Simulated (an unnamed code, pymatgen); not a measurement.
**Thermal motion in the pattern of SiH2Rh**

Space group P2/m (no. 10), a = 3.8368 Å, b = 2.7712 Å, c = 6.7920 Å, β = 102.14°.

```csv
site,atom,x,y,z
2m,Rh,0.6083,0,0.8023
2n,Si,0.0592,1/2,0.6870
1c,H,0,0,1/2
1e,H,1/2,1/2,0
1g,H,1/2,0,1/2
1a,H,0,0,0
```

A made-up structure: cell and coordinates come from a PBE relaxation of a made-up starting structure.

These are simulated lines (pymatgen; kinematic powder X-ray diffraction, neutral independent atoms without anomalous dispersion, Lorentz-polarisation factor of an unpolarised beam without monochromator).

Radiation: Ag Kα (mean) X-rays, λ = 0.560885 Å; lines of intensity 0.5 or more, those present in all columns. Columns: (0) no thermal factor; (1) isotropic B of 1.16 Å² (Rh), 1.56 Å² (Si) and 2.78 Å² (H); (2) isotropic B of 2.32 Å² (Rh), 3.12 Å² (Si) and 5.56 Å² (H); (3) larger B, to be found. The cell is held.

```csv
2θ (°),hkl,s² (Å⁻²),I (0),I (1),I (2),I (3)
4.84,001,0.0057,23.6,24.6,25.7,28.0
8.57,100,0.0178,39.3,40.0,40.9,42.5
8.92,1 0 -1,0.0192,3.0,3.1,3.2,3.4
9.69,002,0.0227,100.0,100.0,100.0,100.0
10.71,101,0.0277,62.2,61.5,60.9,59.6
11.52,1 0 -2,0.0320,56.4,55.4,54.5,52.6
11.62,010,0.0326,38.2,37.6,37.1,36.1
12.59,011,0.0382,19.2,18.5,17.8,16.4
14.46,110,0.0503,80.2,74.7,69.6,60.4
14.56,003,0.0510,13.1,12.5,11.9,10.8
14.66,1 1 -1,0.0518,22.0,20.3,18.6,15.8
15.15,012,0.0552,24.1,22.8,21.5,19.1
15.27,1 0 -3,0.0561,10.8,9.8,8.9,7.3
15.82,111,0.0602,41.8,38.5,35.4,30.0
16.39,1 1 -2,0.0646,68.7,62.0,56.0,45.7
16.86,2 0 -1,0.0683,30.9,27.5,24.5,19.4
17.20,200,0.0711,4.3,3.7,3.2,2.4
17.89,2 0 -2,0.0769,12.2,10.9,9.6,7.6
18.42,112,0.0814,9.2,7.8,6.5,4.7
18.42,103,0.0815,28.0,24.2,20.9,15.7
18.66,013,0.0836,45.2,38.6,33.1,24.2
18.84,201,0.0852,21.8,18.8,16.2,12.0
19.45,004,0.0907,1.2,1.0,0.9,0.6
19.55,1 0 -4,0.0916,13.7,11.6,9.8,7.0
20.10,2 0 -3,0.0968,5.8,4.8,3.9,2.6
20.52,2 1 -1,0.1009,11.3,9.7,8.3,6.1
21.39,2 1 -2,0.1094,14.2,11.7,9.6,6.5
21.83,113,0.1140,15.7,12.9,10.7,7.2
22.19,211,0.1177,18.3,14.9,12.1,7.9
22.71,014,0.1233,1.5,1.2,0.9,0.6
22.80,1 1 -4,0.1242,10.3,8.3,6.6,4.3
22.91,104,0.1254,2.6,2.0,1.6,0.9
23.15,2 0 -4,0.1280,6.8,5.4,4.3,2.8
23.36,020,0.1302,15.9,12.1,9.2,5.4
24.09,1 0 -5,0.1384,9.0,6.8,5.1,2.9
24.38,005,0.1418,4.8,3.8,3.0,1.8
```

**Question.** What mean B follows from the first and last columns?

ln(I/I₀) falls as −2B s², with s = sin θ/λ. The slope over the lines that keep I > 1.5 is -9.24 Å², so B ≈ 4.62 Å². The last column used isotropic B of 4.64 Å² (Rh), 6.24 Å² (Si) and 11.12 Å² (H); the stronger scatterers weigh most. In terms of ⟨u²⟩ = B/8π², that is 0.0585 Å².

Measured cost of this study's runs, whether or not they are used above (SiH2Rh), all on 4 threads of AMD EPYC 7R13 (Zen 3), shared host:

| program | run | level | atoms | k-mesh | cutoff | runs | wall time |
| --- | --- | --- | --- | --- | --- | --- | --- |
| pymatgen | X-ray powder pattern | – | – | – | – | 4 | 1.8 to 2.2 s each |
| unnamed code | cell relaxation | PBE | 8 | 6×9×6 | 420 eV | 1 | 75 s |

[Logs are printed without paths, hosts, clocks, repeated set-up lines and the standing remarks that a program may print on its own settings, such as how far it seeks lower states.]

[A formula made up here can match a known compound.]
